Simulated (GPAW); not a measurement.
# carbon nanotube (3, 3); one C replaced by Si: current against bias, fitted and tested on a withheld row

System: carbon nanotube (3, 3); one C replaced by Si, 143 C and 1 Si in the cell. Cell as run: a = 12.068, b = 12.068, c = 29.514 Å, angles 90.0, 90.0, 90.0°, 144 atoms. From the study “A carbon nanotube (3, 3); one C replaced by Si: transmission at several levels”.

Method: GPAW LCAO, PAW setups; Landauer transmission from Green's functions with principal layers (ASE), zero bias; GPAW LCAO, PAW setups; Landauer transmission from Green's functions with principal layers (ASE), zero bias (GPAW 26.7.0). Settings shared by all rows: szp(dzp) basis, PBE, grid spacing 0.2 Å, smearing width 0.1 eV, energies (-3, 3, 0.075) eV, broadening 0.0001 eV, 1×1×3 SCF mesh, 15 k-points along the leads, period 7.37854 Å, temperature 500 K, repeats 2. The geometry was built from estimated bond lengths and not relaxed, so the numbers describe this model structure. The currents use the zero-bias T(E) throughout, which holds only while the bias is small against the distance to the nearest feature.

Current through one cell, from the zero-bias transmission. not self-consistent under bias; the bias window is split evenly.

The table, with one value held back:

```tsv
bias (V)	current (μA)
0.1	14.9
0.2	29.8
0.5	74.4
1	148.4
1.5	?
2	339.8
```

**Question.** Fit the rows given and predict the current at bias = 1.5 V.

**Law.** With a transmission fixed at zero bias and a window split evenly, the current is odd in the bias: the first term is the conductance and the next ones follow the change of the transmission across the window. In symbols, I = c1 V + c3 V³ + c5 V⁵, with current in μA.

**Fit.** Least squares on 5 rows gives c1 = 149.348, c3 = -2.9699 and c5 = 2.027.

```tsv
bias (V)	computed	fit	computed − fit
0.1	14.9	14.93	-0.03
0.2	29.8	29.85	-0.05
0.5	74.4	74.37	0.03
1	148.4	148.41	-0.01
2	339.8	339.80	0.00
```

In this fit the linear term is a conductance of 1.93 G₀ (G₀ = 77.48 μS).

**Prediction.** At bias = 1.5 V the law predicts 229.39 μA. The computed value is 224.2 μA, 5.19 below the prediction (2.3 % of it). The row lies between fitted rows, so this is an interpolation. The miss is 180 times the rms residual of the fit, 0.03.

So the prediction fails: the law follows the fitted rows but not this one.

The run (GPAW, transmission, PBE, LCAO, SiC143, 144 atoms, k-mesh 1×1×3, basis szp(dzp), transverse mesh 1×1) took 12 min on 1 thread of Intel Xeon 6975P-C (Granite Rapids), shared host.

[Logs are printed without paths, hosts, clocks, repeated set-up lines and the standing remarks that a program may print on its own settings, such as how far it seeks lower states.]

[Hosts, paths, dates, database ids (printed as entryN), source tags and the programs' standing remarks are cut or masked in the printed files.]
